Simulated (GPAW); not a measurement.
Records of electronic-structure calculations.

## Ballistic transport through a Ta chain with a Ti atom bridging one bond, cheap and dear

The cell holds 15 atoms: 14 Ta and 1 Ti. Cell: a = 9.000 Å, b = 9.000 Å, c = 33.800 Å, α = 90.0°, β = 90.0°, γ = 90.0°. Regions: left lead, 7 atoms (7 Ta); channel, 1 atom (1 Ti); right lead, 7 atoms (7 Ta). Vacuum lies along a and b. The structure is stacked along c, and the current runs across the ab planes.

```
method                                             : GPAW LCAO, PAW setups; Landauer transmission from Green's functions with principal layers (ASE), zero bias (and 1 further level or step)
program                                            : GPAW 26.7.0
settings of one run                                : DZP basis, PBE, grid spacing 0.2 Å, smearing width 0.1 eV, energies (-2, 2, 0.05) eV, broadening 0.0001 eV, 1×1×3 SCF mesh, 10 k-points along the leads, period 12 Å, temperature 77 K, bias (0.1, 0.2, 0.5, 1, 1.5, 2) V
cost                                               : 6 runs, 14 min in all on 1 thread of Arm Neoverse V2, shared host (the runs of this entry)
notes                                              : The geometry was built from estimated bond lengths and not relaxed, so the numbers describe this model structure. The run had no spin polarisation, so a magnetic state, which chains and small molecules with open shells often have, wasn’t tested. Spin-orbit coupling is left out, which matters for the heavy atoms here. The currents use the zero-bias T(E) throughout, which holds only while the bias is small against the distance to the nearest feature.
conductance                                        : 3.82 G₀
transmission at the Fermi level, mean of the spins : 3.82
thermopower                                        : about 0 (under 1.5 μV/K)
```

In the dzp basis the junction conducts 3.82 G₀ at 77 K, with T = 3.82 a spin at the Fermi level; the sz basis reaches that conductance within 10 %. At the Fermi level the three most open eigenchannels pass 1.00, 0.99 and 0.98.

[Logs are printed without paths, hosts, clocks, repeated set-up lines and the standing remarks that a program may print on its own settings, such as how far it seeks lower states.]

[Hosts, paths, dates, database ids (printed as entryN), source tags and the programs' standing remarks are cut or masked in the printed files.]
